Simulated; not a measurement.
## Quasiparticle gap of SnTe (puckered layers in the stacking of the orthorhombic crystal)

Aim: the quasiparticle gap of SnTe (puckered layers in the stacking of the orthorhombic crystal), starting from PBE.

Main program and level: unnamed code; PBE, then G0W0 on it, plane waves, PAW.

This is a report of a sequence of runs, with most program output left out.

**1. Starting point**

The cell holds 12 atoms: 6 Sn and 6 Te. Cell: a = 4.550 Å, b = 4.370 Å, c = 57.400 Å, α = 90.0°, β = 90.0°, γ = 90.0°. Regions: layer 1, 4 atoms (2 Sn and 2 Te); layer 2, 4 atoms (2 Sn and 2 Te); layer 3, 4 atoms (2 Sn and 2 Te). Vacuum lies along c.

Coordinates:

```cif
data_structure
_symmetry_space_group_name_H-M 'P 1'
_symmetry_Int_Tables_number 1
_cell_length_a 4.5500
_cell_length_b 4.3700
_cell_length_c 57.4000
_cell_angle_alpha 90.000
_cell_angle_beta 90.000
_cell_angle_gamma 90.000
_cell_volume 1141.31
loop_
_atom_site_label
_atom_site_type_symbol
_atom_site_fract_x
_atom_site_fract_y
_atom_site_fract_z
_atom_site_occupancy
Sn1 Sn 0.09000 0.25000 0.36843 1
Sn2 Sn 0.59000 0.75000 0.42339 1
Te3 Te 0.52000 0.75000 0.37384 1
Te4 Te 0.02000 0.25000 0.41797 1
Sn5 Sn 0.91000 0.75000 0.52748 1
Sn6 Sn 0.41000 0.25000 0.47252 1
Te7 Te 0.48000 0.25000 0.52207 1
Te8 Te 0.98000 0.75000 0.47793 1
Sn9 Sn 0.09000 0.25000 0.57661 1
Sn10 Sn 0.59000 0.75000 0.63157 1
Te11 Te 0.52000 0.75000 0.58203 1
Te12 Te 0.02000 0.25000 0.62616 1
```

The start is a generated structure, not a measured one. At the settings of the band run the largest force is still 0.11 eV/Å. Spin-orbit coupling is left out unless a step names it. The Coulomb interaction is cut off across the vacuum.

**2. Relaxation**

The structure is relaxed first.

This step: DFT, PBE-D3(BJ), plane waves, PAW; PAW set soft_1.

Input file input.yaml:

```yaml
crystal:
  lattice:
    - [4.55, 0.0, 0.0]
    - [0.0, 4.37, 0.0]
    - [0.0, 0.0, 57.4]
  atoms:
    - { symbol: Sn, position: [0.09, 0.25, 0.3684250871] }
    - { symbol: Sn, position: [0.59, 0.75, 0.4233867596] }
    - { symbol: Te, position: [0.52, 0.75, 0.3738379791] }
    - { symbol: Te, position: [0.02, 0.25, 0.4179738676] }
    - { symbol: Sn, position: [0.91, 0.75, 0.5274808362] }
    - { symbol: Sn, position: [0.41, 0.25, 0.4725191638] }
    - { symbol: Te, position: [0.48, 0.25, 0.5220679443] }
    - { symbol: Te, position: [0.98, 0.75, 0.4779320557] }
    - { symbol: Sn, position: [0.09, 0.25, 0.5766132404] }
    - { symbol: Sn, position: [0.59, 0.75, 0.6315749129] }
    - { symbol: Te, position: [0.52, 0.75, 0.5820261324] }
    - { symbol: Te, position: [0.02, 0.25, 0.6261620209] }
  periodic: [true, true, false]
kpoints:
  mp_grid: { grid: [6, 6, 1] }
hamiltonian:
  xc: pbe
  dispersion: d3bj
  pseudopotentials: { kind: paw, paw: { folder: soft_1 } }
scf:
  occupations: { method: fermi_dirac, width: 0.02 }
relax:
  f_tol: 0.01
  max_steps: 100
  cell: {}
```

Run with:

```console
$ dft run input.yaml --threads 3 --pin off --max-ram 92160MiB --backend cuda --events-out ev --progress --plain --runs-dir out --devices 1 --max-vram 13GiB
```

It took 44 s on 1 × NVIDIA H100 80GB HBM3 (shared by 6 runs) with 3 threads of AMD EPYC 7R13 (Zen 3), shared host; peak memory 1.2 GiB; 51 s of CPU time.

Relaxation path:

| step | energy less that of the first step (eV) | largest force component (eV/Å) | volume (Å³) |
| --- | --- | --- | --- |
| 1 | 0.0000 | 0.5192 | 1141.31 |
| 2 | -0.1626 | 0.4662 | 1206.23 |
| 3 | -0.3148 | 0.1275 | 1189.15 |
| 4 | -0.3204 | 0.0528 | 1210.28 |
| 5 | -0.3286 | 0.0333 | 1200.40 |
| 6 | -0.3333 | 0.0167 | 1200.30 |
| 7 | -0.3358 | 0.0106 | 1201.51 |
| 8 | -0.3358 | 0.0133 | 1201.61 |
| 9 | -0.3360 | 0.0017 | 1201.86 |
| 10* | -0.3381 | 0.0017 | 1201.86 |

Relaxation steps marked * repeat the geometry before them on a plane-wave basis chosen anew for their cell, so energy and pressure can jump there.

Forces are held to the 4 operations that the run works with; a distortion that breaks them can't arise in this run.

| cell as run | before | after | change |
| --- | --- | --- | --- |
| a (Å) | 4.550 | 4.652 | +2.2 % |
| b (Å) | 4.370 | 4.501 | +3.0 % |

The atoms that moved most (Å, along periodic axes as changes of fractional coordinates times the final cell, across vacuum about the mean position):

| atom | dx | dy | dz | length |
| --- | --- | --- | --- | --- |
| Te3 | 0.003 | 0.000 | -0.275 | 0.275 |
| Te12 | 0.003 | 0.000 | 0.275 | 0.275 |
| Sn9 | -0.051 | 0.000 | 0.175 | 0.183 |
| Sn2 | -0.051 | 0.000 | -0.175 | 0.183 |
| Te7 | 0.039 | 0.000 | 0.104 | 0.111 |
| Te8 | 0.039 | 0.000 | -0.104 | 0.111 |
| Sn5 | 0.065 | 0.000 | -0.011 | 0.066 |
| Sn6 | 0.065 | 0.000 | 0.011 | 0.066 |

The program's warnings for this run: band table not solved further.

**3. The PBE band structure**

Levels along a band path and on the mesh show where this functional puts the band edges.

This step: DFT, PBE, plane waves, PAW; PAW set soft_1.

The cell differs from the one that the last finished run ended in (c 57.400 → 53.500 Å).

Input file input.yaml:

```yaml
crystal:
  lattice:
    - [4.6516617179, 0.0, 0.0]
    - [0.0, 4.5012609726, 0.0]
    - [0.0, 0.0, 53.5]
  atoms:
    - { symbol: Sn, position: [0.0794485047, 0.25, 0.3586322393] }
    - { symbol: Sn, position: [0.5790509245, 0.75, 0.4145226432] }
    - { symbol: Te, position: [0.5205384557, 0.75, 0.359492056] }
    - { symbol: Te, position: [0.0186134616, 0.25, 0.4131505321] }
    - { symbol: Sn, position: [0.9240220555, 0.75, 0.5292745012] }
    - { symbol: Sn, position: [0.4240220555, 0.25, 0.4707254988] }
    - { symbol: Te, position: [0.488326598, 0.25, 0.525615315] }
    - { symbol: Te, position: [0.988326598, 0.75, 0.474384685] }
    - { symbol: Sn, position: [0.0790509245, 0.25, 0.5854773568] }
    - { symbol: Sn, position: [0.5794485047, 0.75, 0.6413677607] }
    - { symbol: Te, position: [0.5186134616, 0.75, 0.5868494679] }
    - { symbol: Te, position: [0.0205384557, 0.25, 0.640507944] }
  periodic: [true, true, false]
kpoints:
  mp_grid: { grid: [4, 4, 1] }
  band_path:
    path: [[0, 0, 0], [0.5, 0, 0], [0.5, 0.5, 0], [0, 0.5, 0], [0, 0, 0]]
    npoints: 10
hamiltonian:
  xc: pbe
  pseudopotentials: { kind: paw, paw: { folder: soft_1 } }
scf:
  occupations: { method: fermi_dirac, width: 0.02 }
  n_extra_bands: 8
output:
  eigenvalues: true
  forces: true
  stress: true
  write_density: true
  write_potential: true
  elf: true
  volumetric_format: npy
```

Elapsed: 20 s, on 1 × NVIDIA H100 80GB HBM3 (shared by 6 runs) with 3 threads; peak memory 1.6 GiB; 18 s of CPU time.

Numbers from this step:

* filled bands: 90
* gap: 0.4832 eV
* valence top at: k = (0.400, 0.000, 0.000)
* conduction bottom at: k = (0.150, 0.000, 0.000)
* least direct gap: 0.5250 eV
* cell height: 53.5 Å
* thickness between outer atoms: 15.13 Å
* ionisation potential (top face): 4.101 eV
* electron affinity (top face): 3.618 eV

Over mesh and path the gap is 0.483 eV, from k = (0.400, 0.000, 0.000) to k = (0.150, 0.000, 0.000). The least direct gap found is 0.525 eV, at k = (0.400, 0.000, 0.000). On the 4×4×1 mesh alone the same run gives 0.957 eV, so that mesh misses an edge of PBE: 0.957 − 0.483 = +0.474 eV.

The electronic bands at the labelled points (eV, zero at the top of the highest nominally filled band):

| point | band 87 | band 88 | band 89 | band 90 | band 91 | band 92 | band 93 | band 94 |
| --- | --- | --- | --- | --- | --- | --- | --- | --- |
| Γ | -1.56 | -0.89 | -0.65 | -0.61 | 0.54 | 1.50 | 2.30 | 2.40 |
| halfway | -1.02 | -0.89 | -0.58 | -0.54 | 0.57 | 1.37 | 1.55 | 1.65 |
| X | -0.53 | -0.53 | -0.42 | -0.42 | 0.73 | 0.73 | 0.77 | 0.77 |
| halfway | -1.52 | -1.52 | -1.18 | -1.18 | 1.55 | 1.55 | 2.23 | 2.23 |
| S | -1.68 | -1.68 | -1.57 | -1.57 | 2.16 | 2.16 | 2.22 | 2.22 |
| halfway | -1.59 | -1.59 | -1.28 | -1.28 | 1.59 | 1.59 | 2.21 | 2.21 |
| Y | -0.92 | -0.92 | -0.67 | -0.67 | 0.77 | 0.77 | 0.97 | 0.97 |
| halfway | -1.00 | -0.94 | -0.71 | -0.65 | 0.74 | 1.13 | 1.53 | 1.62 |
| Γ | -1.56 | -0.89 | -0.65 | -0.61 | 0.54 | 1.50 | 2.30 | 2.40 |

Electrostatic potential energy in the ca plane at fractional y = 0.250, with atoms of Sn and Te within 0.2 Å of it. With pseudopotentials it is smooth inside the atoms' cores, unlike the true potential.

Ten even steps from '0' (-34 eV) to '9' (0 eV), each cell a mean:
```
99999999999999999997301047850472179999999999
99999999999999999998755678984001589999999999
99999999999999999999988899998767899999999999
99999999999999999999999999999999999988778999
99999999999999999999999999999999999873114788
99999999999999999999999999999999999831540487
99999999999999999999999999999999999714992377
99999999999999999999887889999999999722861488
99999999999999999998621368998777899861002689
99999999999999999986124127884101589987567899
99999999999999999984189616850362179999889999
99999999999999999985169416840896069999999999
```
Columns run along c (16.0 Å, from fractional 0.21 to 0.51 of the cell; values clipped at the 3rd and 97th percentile), rows up along a (4.7 Å). Atoms in or near the plane, at fractional coordinates: Sn at (0.36, 0.08), Te at (0.41, 0.02), Sn at (0.47, 0.42).

Valence density in the ca plane at fractional y = 0.250, with atoms of Sn and Te within 0.2 Å of it. It is the smooth field of the valence electrons, not physical close to the nuclei.

Ten steps, logarithmic in the rise over the least value, from '0' (0 e/Å³) to '9' (16 e/Å³), each cell a mean:
```
00000000000000000012356522225787421000000000
00000000000000000001122211123454210000000000
00000000000000000000011100011222110000000000
00000000000000000000000000001111000011111111
00000000000000000000000000000000000123442112
00000000000000000000000000000000000136775222
00000000000000000000000000000000001247986322
00000000000000000000111110000111001136886322
00000000000000000001233311111222111124553211
00000000000000000012467632123444211111221100
00000000000000000013689752235787421000110000
00000000000000000012588742236998521000000000
```
Columns run along c (16.0 Å, from fractional 0.21 to 0.51 of the cell), rows up along a (4.7 Å). Atoms in or near the plane, at fractional coordinates: Sn at (0.36, 0.08), Te at (0.41, 0.02), Sn at (0.47, 0.42).

**4. G0W0 on the 4×4×1 mesh**

G0W0 replaces the xc potential by a self-energy built once from the orbitals of the start. Levels are corrected in the window of bands that the input names, at points of the mesh.

This step: G0W0 on PBE, plane waves, PAW; PAW set soft_1.

Changes to input.yaml since step 3:

```diff
@@ -21,5 +21,2 @@
   mp_grid: { grid: [4, 4, 1] }
-  band_path:
-    path: [[0, 0, 0], [0.5, 0, 0], [0.5, 0.5, 0], [0, 0.5, 0], [0, 0, 0]]
-    npoints: 10
 hamiltonian:
@@ -28,11 +25,9 @@
 scf:
-  occupations: { method: fermi_dirac, width: 0.02 }
-  n_extra_bands: 8
-output:
-  eigenvalues: true
-  forces: true
-  stress: true
-  write_density: true
-  write_potential: true
-  elf: true
-  volumetric_format: npy
+  occupations: { method: fixed }
+  convergence: { dr2_threshold: 1.0e-10 }
+gw:
+  n_empty_bands: 1489
+  ecut_chi: 70.0
+  qp_bands: [v4, c4]
+  qp_kpoints: band_edges
+  screening: { model: contour_deformation }
```

The job ended after 20 min (1 × NVIDIA H100 80GB HBM3 (shared by 6 runs) with 3 threads; peak memory 9.9 GiB; 52 min of CPU time).

This step gave:

```
bands summed                                    : 1579
plane waves in the screening matrix             : 1445
q-points in the mesh                            : 16
G0W0 gap over the corrected points              : 1.016 eV
k of the valence top                            : -0.5, 0, 0
k of the conduction bottom                      : 0, 0, 0
starting gap on the mesh                        : 0.9573 eV
Z at the valence top                            : 0.7323
Z at the conduction bottom                      : 0.7389
least direct G0W0 gap over the corrected points : 1.236 eV
```

Over 6 of 9 irreducible mesh points the G0W0 gap is 1.016 eV, from k = (-0.500, 0.000, 0.000) to k = Γ. The PBE gap of this run on the mesh is 0.957 eV. The two states that bound the G0W0 gap lie that far apart at the start, so the correction of the gap is 1.016 − 0.957 = +0.059 eV. The program's warnings for this run: dense eigh gpu declined.

Labels follow the order of the start: v1 is the top filled band, c1 the lowest empty one; levels that stay degenerate share a row, the window can cut a multiplet, doubted levels are not marked in this list, bands outside the window were not corrected, and the list may be a part of the corrected levels. The levels before and after the correction (eV, zero at the valence-band top of each column):

|  | conduction bottom | valence top |
| --- | --- | --- |
| Kohn-Sham | 0.96 | 0.00 |
| G0W0 | 1.02 | 0.00 |

|  | level | occupation | energy (eV) |
| --- | --- | --- | --- |
| Kohn-Sham | Γ v3 | 2 | -0.472 |
| Kohn-Sham | Γ v2 | 2 | -0.231 |
| Kohn-Sham | Γ v1 | 2 | -0.194 |
| Kohn-Sham | Γ c1 | 0 | 0.957 |
| Kohn-Sham | Γ c2 | 0 | 1.919 |
| Kohn-Sham | Γ c3 | 0 | 2.714 |
| Kohn-Sham | (-0.5 0 0) v3 | 2 | -0.115 |
| Kohn-Sham | (-0.5 0 0) v2-v1 | 2 | 0.000 |
| Kohn-Sham | (-0.5 0 0) c1-c2 | 0 | 1.143 |
| Kohn-Sham | (-0.5 0 0) c3 | 0 | 1.187 |
| G0W0 | Γ v3 | 2 | -0.572 |
| G0W0 | Γ v2 | 2 | -0.314 |
| G0W0 | Γ v1 | 2 | -0.300 |
| G0W0 | Γ c1 | 0 | 1.016 |
| G0W0 | Γ c2 | 0 | 2.100 |
| G0W0 | Γ c3 | 0 | 2.856 |
| G0W0 | (-0.5 0 0) v3 | 2 | -0.156 |
| G0W0 | (-0.5 0 0) v2-v1 | 2 | 0.000 |
| G0W0 | (-0.5 0 0) c1-c2 | 0 | 1.262 |
| G0W0 | (-0.5 0 0) c3 | 0 | 1.387 |

The parts of the quasiparticle energy for the two states that bound the G0W0 gap, in eV on the run's own scale (QP = start + Σx + Σc − Vxc, with Σc at the quasiparticle energy):

| edge | k | band | start | Σx | Σc | Vxc | Z | QP |
| --- | --- | --- | --- | --- | --- | --- | --- | --- |
| valence top | (-0.500, 0.000, 0.000) | 89 | −4.518 | −13.338 | 0.171 | −13.020 | 0.732 | −4.665 |
| conduction bottom | Γ | 91 | −3.561 | −8.109 | −2.901 | −10.922 | 0.739 | −3.649 |

**5. Spin-orbit coupling in PBE**

This run has two-component orbitals with spin-orbit coupling.

This step: DFT, PBE with spin-orbit coupling, plane waves, PAW; PAW set soft_1.

Changes to input.yaml since step 4:

```diff
@@ -21,13 +21,23 @@
   mp_grid: { grid: [4, 4, 1] }
+  band_path:
+    path:
+      - [0.0, 0.0, 0.0]
+      - [0.5, 0.0, 0.0]
+      - [0.5, 0.5, 0.0]
+      - [0.0, 0.5, 0.0]
+      - [0.4, 0.0, 0.0]
+      - [0.15, 0.0, 0.0]
+    npoints: 1
 hamiltonian:
   xc: pbe
-  pseudopotentials: { kind: paw, paw: { folder: soft_1 } }
+  pseudopotentials: { kind: paw_fr, paw: { folder: soft_1 } }
 scf:
-  occupations: { method: fixed }
-  convergence: { dr2_threshold: 1.0e-10 }
-gw:
-  n_empty_bands: 1489
-  ecut_chi: 70.0
-  qp_bands: [v4, c4]
-  qp_kpoints: band_edges
-  screening: { model: contour_deformation }
+  occupations: { method: fermi_dirac, width: 0.02 }
+  n_extra_bands: 16
+magnetization:
+  noncollinear: true
+  spin_orbit: true
+output:
+  eigenvalues: true
+  forces: true
+  stress: true
```

The job ended after 17 s (1 × NVIDIA H100 80GB HBM3 (shared by 6 runs) with 3 threads; peak memory 2.1 GiB; 23 s of CPU time).

This step gave:

```yaml
gap: 0.4157 eV
valence_top_at: k = (0.400, 0.000, 0.000)
conduction_bottom_at: k = (0.150, 0.000, 0.000)
least_direct_gap: 0.4183 eV
cell_height: 53.5 Å
thickness_between_outer_atoms: 15.13 Å
ionisation_potential_top_face: 4.058 eV
electron_affinity_top_face: 3.642 eV
```

Over mesh and listed points the gap is 0.416 eV, from k = (0.400, 0.000, 0.000) to k = (0.150, 0.000, 0.000). The least direct gap found is 0.418 eV, at k = (0.400, 0.000, 0.000). On the 4×4×1 mesh alone the same run gives 0.902 eV, so that mesh misses an edge of PBE+SOC: 0.902 − 0.416 = +0.486 eV. PBE+SOC against PBE: 0.416 − 0.483 = −0.067 eV, with the same mesh, set of files (read in its fully relativistic form for the spin-orbit run) and cutoff, and both edges at the same k points. The spin-orbit run sees mesh and listed points alone, so its gap is an upper bound: the coupling can move an edge off these points, the more so as this crystal has no centre of inversion, and the change over the zone, its sign included where it is small, is not known.

**6. Side by side**

Each gap is the least one over the points named; times are wall times on shared hosts, not benchmarks. A G0W0 time includes the run's own self-consistent start. Runs with listed points see these and the mesh alone, so an edge that moves elsewhere is missed. Rows marked * are further runs, not shown as steps, whose inputs differ from the G0W0 step on the same start in the columns given; solver thresholds can differ too.

| level | mesh | files, cutoff | bands summed, screening | points | gap (eV) | valence top | conduction bottom | least direct gap (eV) | time |
| --- | --- | --- | --- | --- | --- | --- | --- | --- | --- |
| PBE | 4×4×1 | soft_1 PAW, 420 eV | - | mesh and path | 0.483 | (0.400, 0.000, 0.000) | (0.150, 0.000, 0.000) | 0.525 | 20 s |
| PBE+SOC | 4×4×1 | soft_1 PAW, 420 eV | - | mesh and listed points | 0.416 | (0.400, 0.000, 0.000) | (0.150, 0.000, 0.000) | 0.418 | 17 s |
| G0W0@PBE* | 4×4×1 | soft_1 PAW, 420 eV | 685, 38 eV | 6 of 9 irreducible mesh points | 0.945 | (-0.500, 0.000, 0.000) | Γ | 1.119 | 60 s |
| G0W0@PBE | 4×4×1 | soft_1 PAW, 420 eV | 1579, 70 eV | 6 of 9 irreducible mesh points | 1.016 | (-0.500, 0.000, 0.000) | Γ | 1.236 | 20 min |

**7. Outcome**

- PBE gap over mesh and path: 0.483 eV, from k = (0.400, 0.000, 0.000) to k = (0.150, 0.000, 0.000)
- G0W0@PBE gap over 6 of 9 irreducible mesh points: 1.016 eV, from k = (-0.500, 0.000, 0.000) to k = Γ
- PBE+SOC gap over mesh and listed points: 0.416 eV
- GW settings: 4×4×1 mesh, 1489 empty bands, screening to 70 eV, PAW set soft_1 files
- known limits: finite bands, screening cutoff and k mesh; no spin-orbit coupling in G0W0; screening cutoff under 40 eV in some runs

In words: Over 6 of 9 irreducible mesh points the G0W0 gap is 1.016 eV, from k = (-0.500, 0.000, 0.000) to k = Γ. The PBE gap of this run on the mesh is 0.957 eV. The two states that bound the G0W0 gap lie that far apart at the start, so the correction of the gap is 1.016 − 0.957 = +0.059 eV. The valence state moves by −4.665 − (−4.518) = −0.147 eV and the conduction state by −3.649 − (−3.561) = −0.088 eV, on the run's own scale; with 685 bands the edge states move by +0.154 and +0.142 eV, so the split between the edges depends on the bands and cutoff. Over mesh and path, PBE puts the valence top at k = (0.400, 0.000, 0.000) and conduction bottom at k = (0.150, 0.000, 0.000), where no G0W0 correction was computed. The G0W0 gap over the whole zone is therefore not known from this run; at its settings it can only be equal to or under the 1.016 eV found, and no correction is carried over from another point. For the start itself the gap is 0.483 eV over mesh and path and 0.957 eV on the mesh of the G0W0 run. From 685 bands and 38 eV to 1579 bands and 70 eV the gap moves by 1.016 − 0.945 = +0.071 eV; bands and screening cutoff rise together, so their parts are not told apart. Two runs can't test a law of convergence, so the limit is not known. PBE+SOC against PBE: 0.416 − 0.483 = −0.067 eV, with the same mesh, set of files (read in its fully relativistic form for the spin-orbit run) and cutoff, and both edges at the same k points. The spin-orbit run sees mesh and listed points alone, so its gap is an upper bound: the coupling can move an edge off these points, the more so as this crystal has no centre of inversion, and the change over the zone, its sign included where it is small, is not known. What spin-orbit coupling does to the G0W0 levels was not computed, so no sum with the G0W0 gap is formed. For the G0W0 step: the program's warnings for this run: dense eigh gpu declined. For the further run with 685 bands on the 4×4×1 mesh, the program warns: eigensolver not converged. The G0W0 runs are scalar-relativistic. No pair of G0W0 runs that differ in the mesh alone is shown (4×4×1 is a supercell whose nearest images lie 18 Å apart), so the error from the mesh is not known here. G0W0 is shown with one set of atomic data (soft_1 PAW), so the error from the files is not known here. A screening cutoff under 40 eV is crude: G0W0@PBE with 685 bands at 38 eV.

[Paths, hosts, dates, memory and timing lines, banners, echoed tables and standing remarks are left out of the program output.]

[Logs are printed without paths, hosts, clocks, repeated set-up lines and the standing remarks that a program may print on its own settings, such as how far it seeks lower states.]

[Runs of the session that timed out or met a known fault of the program may be left out.]

[Cells called generated may have been cut or substituted from an entry of the Crystallography Open Database or the Materials Project.]

[Hosts, paths, dates, database ids (printed as entryN), source tags and the programs' standing remarks are cut or masked in the printed files.]
